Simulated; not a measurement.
# Stack of Ta2CF2 MXene under Zr2NO2 MXene, unshifted in a perpendicular field

Wanted: the out-of-plane response of the stack of Ta2CF2 MXene under Zr2NO2 MXene, unshifted. A positive field points along +c.

Calculated with an electronic-structure code; plane-wave DFT, PBEsol-D3(BJ), built-in PAW.

### 1. The starting structure

The cell holds 10 atoms: 2 F, 2 Ta, 1 C, 2 O, 2 Zr and 1 N. Its edges and angles: a = 3.222 Å, b = 3.222 Å, c = 55.610 Å, α = 90.0°, β = 90.0°, γ = 120.0°. Regions: layer 1: Ta2CF2 MXene, 5 atoms (2 F, 2 Ta and 1 C); layer 2: Zr2NO2 MXene, 5 atoms (2 O, 2 Zr and 1 N). Vacuum lies along c.

### 2. Relaxation

The starting cell is a guess, so the in-plane lattice and the atoms are relaxed first, with the slab cut off from its images along the normal.

Contents of input.yaml:

```yaml
crystal:
  lattice:
    - [3.22179, 0.0, 0.0]
    - [-1.610895, 2.7901519857, 0.0]
    - [0.0, 0.0, 55.6103526729]
  atoms:
    - { symbol: F, position: [0.3333333333, 0.6666666667, 0.3893159989] }
    - { symbol: Ta, position: [0.6666666667, 0.3333333333, 0.4067578915] }
    - { symbol: C, position: [0.0, 0.0, 0.4296479678] }
    - { symbol: Ta, position: [0.3333333333, 0.6666666667, 0.4525380442] }
    - { symbol: F, position: [0.6666666667, 0.3333333333, 0.4699799368] }
    - { symbol: O, position: [0.3333333333, 0.6666666667, 0.5203302738] }
    - { symbol: Zr, position: [0.6666666667, 0.3333333333, 0.542677939], spin: 1.0 }
    - { symbol: "N", position: [0.0, 0.0, 0.5655071374] }
    - { symbol: Zr, position: [0.3333333333, 0.6666666667, 0.5883363359], spin: 1.0 }
    - { symbol: O, position: [0.6666666667, 0.3333333333, 0.6106840011] }
  periodic: [true, true, false]
magnetization:
  spin_polarized: true
kpoints:
  mp_grid: { grid: [12, 12, 1] }
hamiltonian:
  xc: pbesol
  dispersion: d3bj
scf:
  occupations: { method: fermi_dirac, width: 0.05 }
  convergence: { dr2_threshold: 1.0e-09 }
relax:
  f_tol: 0.004
  max_steps: 90
  cell: {}
output:
  write_potential: true
  write_density: true
  volumetric_format: npy
```

The run is started by

```console
$ dft run input.yaml --threads 4 --pin off --max-ram 12288MiB --backend cpu --events-out ev --progress --plain --runs-dir out
```

Numbers of over 12 decimals in the logs are rounded to 6 here.

The log of the run:

```text
Warning: relax.cell: scf.convergence.dr2_threshold = 1e-9 eV is looser than the 2.009033271e-10 eV advised for a relaxation that steers and ends on the stress (1e-10 eV for each atom of the cell: 10, times the square of relax.cell.stress_2d_tol = 0.05 N/m over 22.3 Å (the atoms' height at the walk's start and 5 Å past either face), 2.241e-2 GPa, over a crystal's default 0.05). What an SCF threshold leaves in a stress goes as its square root, and in the free energy as the threshold itself, and one threshold admits the most on a small cell: [figures from the program's tests cut] Set scf.convergence.dr2_threshold to 2.009033271e-10 eV or tighter. [rest of the remark cut]
Engine: dft, x86_64-unknown-linux-gnu
Pseudopotentials: kind: paw
Pseudopotential: F, paw, valence charge 7, recommended cutoff 420 eV (normal), F.paw
Pseudopotential: Ta, paw, valence charge 13, recommended cutoff 420 eV (normal), Ta.paw
Pseudopotential: C, paw, valence charge 4, recommended cutoff 420 eV (normal), C.paw
Pseudopotential: O, paw, valence charge 6, recommended cutoff 420 eV (normal), O.paw
Pseudopotential: Zr, paw, valence charge 12, recommended cutoff 420 eV (normal), Zr.paw
Pseudopotential: N, paw, valence charge 5, recommended cutoff 420 eV (normal), N.paw
Functional definition: PBEsol
  exchange = pbesol_x
  correlation = pbesol_c
Crystal: 10 atoms, lattice volume = 499.897 Å³
Basis set: ecut = 420 eV, 9929 PW (Γ), exchange–correlation on 48×48×750 points (8 copies of the dense FFT grid, shifted against one another)
Bands: 54, of which v1, the nominal top of the filled ones, is band 43 counted from 1 (42 counted from 0)
Symmetry: 6 space group operations
Space group: P3m1 (ITA 156), of the structure as read, at distance tolerance 7.9e-5 Å
Magnetic group: BNS 156.49 (UNI 1279), of the structure as read, at distance tolerance 7.9e-5 Å
k-points: 19 of 144 (time reversal used)
Non-local potential: F, projectors of the file, l = 0: 2, l = 1: 2, l = 2: 1
Non-local potential: Ta, projectors of the file, l = 0: 3, l = 1: 2, l = 2: 2, l = 3: 1
Non-local potential: C, projectors of the file, l = 0: 2, l = 1: 2, l = 2: 1
Non-local potential: O, projectors of the file, l = 0: 2, l = 1: 2, l = 2: 1
Non-local potential: Zr, projectors of the file, l = 0: 3, l = 1: 2, l = 2: 2, l = 3: 2
Non-local potential: N, projectors of the file, l = 0: 2, l = 1: 2, l = 2: 1
PAW form: soft (Blöchl's): semilocal exchange-correlation on the pseudo side does not see the compensation charge
PAW frozen core: F, regenerated for the run's functional, and the local potential with it (the file was generated under x = pbe(κ = 0.804, μ = 0.219515), c = pbe(β = 0.066725))
PAW frozen core: Ta, regenerated for the run's functional, and the local potential with it (the file was generated under x = pbe(κ = 0.804, μ = 0.219515), c = pbe(β = 0.066725))
PAW frozen core: C, regenerated for the run's functional, and the local potential with it (the file was generated under x = pbe(κ = 0.804, μ = 0.219515), c = pbe(β = 0.066725))
PAW frozen core: O, regenerated for the run's functional, and the local potential with it (the file was generated under x = pbe(κ = 0.804, μ = 0.219515), c = pbe(β = 0.066725))
PAW frozen core: Zr, regenerated for the run's functional, and the local potential with it (the file was generated under x = pbe(κ = 0.804, μ = 0.219515), c = pbe(β = 0.066725))
PAW frozen core: N, regenerated for the run's functional, and the local potential with it (the file was generated under x = pbe(κ = 0.804, μ = 0.219515), c = pbe(β = 0.066725))
PAW one-centre angular grid: F, 110 points (default); XC on 64 Gauss nodes
PAW one-centre angular grid: Ta, 590 points (default); XC on 64 Gauss nodes
PAW one-centre angular grid: C, 110 points (default); XC on 64 Gauss nodes
PAW one-centre angular grid: O, 110 points (default); XC on 64 Gauss nodes
PAW one-centre angular grid: Zr, 590 points (default); XC on 64 Gauss nodes
PAW one-centre angular grid: N, 110 points (default); XC on 64 Gauss nodes
Starting moments: Σ|m| = 2 μB on 2 of 10 sites
Initial wavefunctions: pseudopotential atomic-orbital guess
Functional: x = pbesol(κ = 0.804, μ = 0.123457), c = pbesol(β = 0.046)
SCF iter   1: F=—  HF=-31239.248947 eV  |F-HF|=—  |Δ(HF+E_count)|=         —  Δρ=3.65e-2 (↑3.60e-2 ↓3.65e-2)  dr2=2.21e2  dr2_m=1.48e-1  M=0.640 μB ∫|m|=0.750 μB  β_m=0.30  ethr=3.10e-3  ⟨swp⟩=12.4  Hψ=14125  notcnv=0  defer=6
Mixer restart at iter 1: flushing history
preconditioner: auto → LDOS  [metal: Δε(μ)=0.012 eV  Ē_g=11.151 eV  σ=0.050 eV  W_gap=0.06  n_scr=34 (ndim 8)  ℏωp=11.6 eV  f_vac=0.723  D(μ)=2.79/eV (n_scr^D=16)]
spin=Collinear: LDOS preconditioning applied to the charge; magnetization (m = ρ↑ − ρ↓) channel mixes plain (no charge-response kernel on spin).
SCF iter   2: F=—  HF=-31230.058343 eV  |F-HF|=—  |Δ(HF+E_count)|=    9.19e0  Δρ=1.78e-2 (↑1.72e-2 ↓1.78e-2)  dr2=9.07e1  dr2_m=9.84e-2  M=0.440 μB ∫|m|=0.603 μB  β_m=0.42  ethr=3.10e-3  ⟨swp⟩=6.1  Hψ=5848  notcnv=0  defer=101
SCF iter   3: F=—  HF=-31227.909621 eV  |F-HF|=—  |Δ(HF+E_count)|=    2.15e0  Δρ=8.85e-3 (↑8.85e-3 ↓8.61e-3)  dr2=1.22e1  dr2_m=2.12e-2  M=0.227 μB ∫|m|=0.363 μB  β_m=0.59  ethr=3.10e-3  ⟨swp⟩=8.8  Hψ=6897  notcnv=0  defer=156
SCF iter   4: F=—  HF=-31227.419073 eV  |F-HF|=—  |Δ(HF+E_count)|=   4.91e-1  Δρ=3.80e-3 (↑3.76e-3 ↓3.80e-3)  dr2=1.02e0  dr2_m=1.04e-2  M=0.155 μB ∫|m|=0.261 μB  β_m=0.63  ethr=3.10e-3  ⟨swp⟩=6.2  Hψ=4571  notcnv=0  defer=103
SCF iter   5: F=—  HF=-31227.434839 eV  |F-HF|=—  |Δ(HF+E_count)|=   1.58e-2  Δρ=2.04e-3 (↑2.04e-3 ↓1.78e-3)  dr2=8.44e-1  dr2_m=2.60e-3  M=0.114 μB ∫|m|=0.169 μB  β_m=0.58  ethr=1.20e-3  ⟨swp⟩=4.0  Hψ=3651  notcnv=0  defer=104
SCF iter   6: F=—  HF=-31227.427410 eV  |F-HF|=—  |Δ(HF+E_count)|=   7.43e-3  Δρ=7.76e-4 (↑7.76e-4 ↓5.72e-4)  dr2=4.29e-2  dr2_m=6.50e-4  M=0.069 μB ∫|m|=0.109 μB  β_m=0.79  ethr=9.93e-4  ⟨swp⟩=2.8  Hψ=2675  notcnv=0  defer=95
SCF iter   7: F=—  HF=-31227.435796 eV  |F-HF|=—  |Δ(HF+E_count)|=         —  Δρ=5.21e-4 (↑3.93e-4 ↓5.21e-4)  dr2=1.37e-2  dr2_m=2.36e-4  M=0.018 μB ∫|m|=0.041 μB  β_m=0.79  ethr=5.05e-5  ⟨swp⟩=5.2  Hψ=4653  notcnv=0  defer=94
SCF iter   8: F=—  HF=-31227.435713 eV  |F-HF|=—  |Δ(HF+E_count)|=   8.33e-5  Δρ=1.44e-4 (↑1.44e-4 ↓1.34e-4)  dr2=9.35e-3  dr2_m=3.90e-5  M=0.006 μB ∫|m|=0.021 μB  β_m=0.82  ethr=1.61e-5  ⟨swp⟩=3.3  Hψ=3551  notcnv=0  defer=92
[...]
relax step  13: F+E_penalty+E_count = -31230.87933866 eV  Δ(F+E_penalty+E_count) = -2.286e-4 eV  max|allowed force component| = 5.198e-3 eV/Å  Δτ_max = 0.0022 Å  P = +0.019 N/m  Ω = 491.835 Å³  energy of the carried Pulay correction = +2.150e-4 eV  fix = [c, alpha, beta]  reactions: c +0.000 N/m  (9 SCF iters, accepted)
relax step  14: F+E_penalty+E_count = -31230.87931654 eV  Δ(F+E_penalty+E_count) = +2.212e-5 eV  max|allowed force component| = 2.385e-4 eV/Å  Δτ_max = 0.0002 Å  P = +0.000 N/m  Ω = 491.861 Å³  energy of the carried Pulay correction = +1.919e-4 eV  fix = [c, alpha, beta]  reactions: c +0.000 N/m  (6 SCF iters, accepted)
iter 1 solved again at ethr=1.26e-7 eV; its pass at ethr=3.10e-3 eV (dr2=1.07e-4 eV) is discarded
SCF iter   1: F=—  HF=-31230.879481 eV  |F-HF|=—  |Δ(HF+E_count)|=         —  Δρ=1.65e-6 (↑1.65e-6 ↓1.65e-6)  dr2=1.35e-8  dr2_m=1.01e-11  M=0.000 μB ∫|m|=0.000 μB  β_m=0.65  ethr=1.26e-7  ⟨swp⟩=7.6  Hψ=25044  notcnv=0
eigensolver tolerance schedule: the retry pair's looser diagonalisation over-reported the residual by 7954.60 of it (diagonalisation noise at 0.48 of the residual, at the tolerance the schedule requests for it); recorded, not acted on — ethr = c·dr2/N_el stays at c = 1.0e-1
spin=Collinear: LDOS preconditioning applied to the charge; magnetization (m = ρ↑ − ρ↓) channel mixes plain (no charge-response kernel on spin).
SCF iter   2: F=—  HF=-31230.879085 eV  |F-HF|=—  |Δ(HF+E_count)|=   3.97e-4  Δρ=9.78e-7 (↑9.77e-7 ↓9.78e-7)  dr2=1.16e-8  dr2_m=1.86e-12  M=0.000 μB ∫|m|=0.000 μB  β_m=0.37  ethr=1.59e-11  ⟨swp⟩=7.2  Hψ=9732  notcnv=0
SCF iter   3: F=—  HF=-31230.879085 eV  |F-HF|=—  |Δ(HF+E_count)|=   1.80e-9  Δρ=4.72e-7 (↑4.70e-7 ↓4.72e-7)  dr2=1.09e-9  dr2_m=1.91e-12  M=0.000 μB ∫|m|=0.000 μB  β_m=0.65  ethr=1.37e-11  ⟨swp⟩=2.4  Hψ=3205  notcnv=0
SCF iter   4: F=-31230.879085 eV  HF=-31230.879085 eV  |F-HF|=8.26e-10  |Δ(HF+E_count)|=  3.64e-12  Δρ=1.29e-7 (↑1.29e-7 ↓1.28e-7)  dr2=5.36e-10  dr2_m=2.38e-13  M=0.000 μB ∫|m|=0.000 μB  ethr=1.18e-12  ⟨swp⟩=15.1  Hψ=19674  notcnv=0
the starting moments were not kept: the SCF closed with an absolute magnetisation of 3.1e-7 μB, where they sum to 2 μB in size (2 sites). That is at most 0.1 of that sum. Measured as dr2_m measures the in/out step, that magnetisation stands 9.2e-15 eV from none, at or under the dr2_threshold of 1.0e-9 eV: it is no larger than a step whose dr2_m would equal this threshold.
SCF 15 converged in 4 iterations: F = -31230.879085 eV  dr2 = 5.36e-10
relax step  15: F+E_penalty+E_count = -31230.87908469 eV  Δ(F+E_penalty+E_count) = +2.319e-4 eV  max|allowed force component| = 2.448e-4 eV/Å  Δτ_max = 0.0000 Å  P = -0.003 N/m  Ω = 491.861 Å³  fix = [c, alpha, beta]  reactions: c -0.000 N/m  stress off target by 3.25e-3 N/m on what of the cell is left free  SCF on the basis re-selected at this cell (its energy is not comparable with the rows above)  (4 SCF iters)
basis re-selected at this cell: Δ(F+E_penalty+E_count) = +2.319e-4 eV, ΔP = -0.003 N/m vs the last step (what re-selecting the basis moved, of the pressure what is left beyond the Pulay correction that the steps carried, after the strain that the cell walked since its last selection, with what the two solves' SCF thresholds leave and, on support functions, any second-order correction that the steps lacked; it is no m [...]
WARN: The output density's exchange-correlation potential varies sharply where the density is thin. Do not read a vacuum level from v_tot or v_xc, or from such a field of the output density. On a cell that repeats whose density bears no net charge and no dipole along the vacuum's axis use v_es (v_loc + v_h of the components); under efield.dipole_correction with no amplitude use v_es + v_field, which holds any externa [...]
SCF converged after 4 iterations
Magnetization: 0.0000 μB (42.5000 up, 42.5000 down)
Absolute magnetization: 0.0000 μB (∫|ρ↑−ρ↓|, with the PAW one-centre terms)
Spin contamination: 0.0000 ħ² per cell (⟨S²⟩ above its minimum at these occupations)
Per-site moments (μB) at R_I (Å): [(-4.6121864818488575e-9, 0.948541), (-2.574535572899518e-10, 0.879645), (2.0877954764757387e-8, 0.879645), (-7.952744022387317e-9, 0.882534), (-9.384546243536337e-10, 0.926430), (2.325677020308103e-8, 0.867289), (8.559966460078157e-9, 0.867289), (-1.908628476271779e-8, 0.938541), (1.0379070759301017e-8, 0.863263), (2.9342077148112962e-8, 0.863263)]
Free energy (F): -31230.879085 eV
Harris-Foulkes:  -31230.879085 eV  (|F-HF|=8.26e-10)
Internal energy: -31230.854050 eV  (E = F + TS)
E sigma→0 (E₀):  -31230.866567 eV
Entropy (-TS):   -0.025035 eV (-2.503 meV/atom)
Fermi energy:    -4.351173 eV
--- Per-component energies (eV) ---
  E_band       = -2076.786829
  E_kinetic    = 2396.725214
  E_local      = -715322.606434  (includes V_loc(G=0)·N_el)
  E_nonlocal   = 509.703450
  E_hartree    = 356141.586421
  E_xc         = -1172.337207
  E_vxc        = -1322.974050  (∫ρ·V_xc dr)
  E_paw        = -23253.868836  (= ΣΔE_a)
  E_vpaw       = -620.816031  (= ΣTr[D̂ρ^β])
  E_aug_tail   = 0.009352  (compensation charges beyond the density's cutoff)
  E_ewald      = 349471.347139
  E_disp       = -2.376543  (pairwise vdW)
  E_core_change = 0.963394  (= ΣΔE_core)
  E_smearing   = -0.025035  (= −TS)
  E_closure    = 0.000000  (closes the sum)
  Σ components = -31230.879085   (vs F -31230.879085, Δ=0.00e0)
--- Forces (eV/Å), atoms counted from 1 ---
  atom   1  F      0.00000000    -0.00000000     0.00021609
  atom   2  Ta    -0.00000000     0.00000000    -0.00024302
  atom   3  C     -0.00000000    -0.00000000    -0.00002533
  atom   4  Ta     0.00000000    -0.00000000     0.00006984
  atom   5  F      0.00000000     0.00000000     0.00002730
  atom   6  O     -0.00000000    -0.00000000    -0.00006768
  atom   7  Zr    -0.00000000    -0.00000000     0.00006364
  atom   8  N     -0.00000000    -0.00000000     0.00003182
  atom   9  Zr     0.00000000     0.00000000     0.00007310
  atom  10  O      0.00000000     0.00000000    -0.00012824
  max |Σ_I F_I| component: 1.75e-5 eV/Å
--- 2D stress c σ (N/m, compression-positive) ---
       -0.003246       0.000000       0.000000
        0.000000      -0.003246      -0.000000
        0.000000      -0.000000      -0.000000
  P = ½ c Tr σ = -0.0032 N/m
--- Band table (eV; the first three rows and the last of 38) ---
  k-point 0 ↑: bands = [... 39 lower, -7.4462, -6.1761, -6.1761, -4.7611, -3.8371, -3.8371, -3.7830, -3.4401, ... 7 higher]
  k-point 1 ↑: bands = [... 39 lower, -7.6028, -6.3848, -6.0081, -4.7321, -3.9521, -3.6090, -3.5635, -3.3315, ... 7 higher]
  k-point 2 ↑: bands = [... 39 lower, -7.6340, -6.8472, -5.5381, -4.6824, -4.3642, -3.3653, -3.1967, -3.1063, ... 7 higher]
  k-point 18 ↓: bands = [... 39 lower, -8.4800, -5.4794, -5.0332, -4.9364, -3.3665, -2.7567, -2.7056, -2.1583, ... 7 higher]
  the weakly bound empty levels are not read free of the cell's end (no_gap_told)
--- Relaxed structure (13 steps of the walk, 13 accepted, 2 SCFs on fresh bases) ---
  F+E_penalty+E_count = -31230.87908469 eV   max|allowed force component| = 2.448e-4 eV/Å   (the final SCF, on the basis selected at the relaxed cell)
  cell:  # Å, volume = 491.8613 Å³
    - [3.195790, -1.9244114380778033e-18, 0]
    - [-1.597895, 2.767635, 0]
    - [0, 0, 55.6103526729]
  atoms:
    - { symbol: F, position: [0.333333, 0.666667, 0.394120] }
    - { symbol: Ta, position: [0.666667, 0.333333, 0.418798] }
    - { symbol: C, position: [0, 0, 0.438024] }
    - { symbol: Ta, position: [0.333333, 0.666667, 0.457499] }
    - { symbol: F, position: [0.666667, 0.333333, 0.480526] }
    - { symbol: O, position: [0.333333, 0.666667, 0.515299] }
    - { symbol: Zr, position: [0.666667, 0.333333, 0.533427] }
    - { symbol: N, position: [0, 0, 0.557367] }
    - { symbol: Zr, position: [0.333333, 0.666667, 0.581479] }
    - { symbol: O, position: [0.666667, 0.333333, 0.599237] }
```

Run time: 12 min. Hardware: 4 threads of Intel Xeon Platinum 8375C at 2.90GHz (Ice Lake), shared host; peak memory 1.6 GiB; 45 min of CPU time.

Relaxation path:

```
step  energy less that of the first step (eV)  largest force component (eV/Å)  volume (Å³)
   1                                   0.0000                          7.9002       499.90
   2                                  -2.9462                          2.3229       496.18
   3                                  -3.3036                          1.2936       485.53
   4                                  -3.3927                          0.4807       486.96
   5                                  -3.4390                          0.2266       490.74
   6                                  -3.4443                          0.2050       491.39
   7                                  -3.4457                          0.1227       493.30
   8                                  -3.4490                          0.0329       492.05
   9                                  -3.4490                          0.0132       492.08
  10                                  -3.4490                          0.0087       492.07
  11                                  -3.4490                          0.0025       492.08
 12*                                  -3.4429                          0.0025       492.08
  13                                  -3.4432                          0.0052       491.83
  14                                  -3.4432                          0.0002       491.86
 15*                                  -3.4429                          0.0002       491.86
```

Relaxation steps marked * repeat the geometry before them on a plane-wave basis chosen anew for their cell, so energy and pressure can jump there.

The run keeps the 6 symmetry operations that it works with, so distortions that break them were not tested.

```
cell as run  before  after  change
      a (Å)   3.222  3.196  -0.8 %
      b (Å)   3.222  3.196  -0.8 %
```

The atoms that moved most (Å, along periodic axes as changes of fractional coordinates times the final cell, across vacuum about the mean position):

```
atom     dx     dy      dz  length
 Ta2  0.000  0.000   0.670   0.670
 O10  0.000  0.000  -0.637   0.637
  F5  0.000  0.000   0.586   0.586
 Zr7  0.000  0.000  -0.514   0.514
  C3  0.000  0.000   0.466   0.466
  N8  0.000  0.000  -0.453   0.453
 Zr9  0.000  0.000  -0.381   0.381
  O6  0.000  0.000  -0.280   0.280
```

This step gave:

- energy at zero smearing: -31230.8666 eV

The lattice constant a goes from 3.222 to 3.196 Å.

(Part 1 of 4 ends here.)

[Logs are printed without paths, hosts, clocks, repeated set-up lines and the standing remarks that a program may print on its own settings, such as how far it seeks lower states.]

[Hosts, paths, dates, database ids (printed as entryN), source tags and the programs' standing remarks are cut or masked in the printed files.]

[Maps of the electrostatic potential energy from the program leave out the sawtooth potential of an applied field or a dipole correction, so their vacuum need not be flat; planar profiles and work functions include it.]
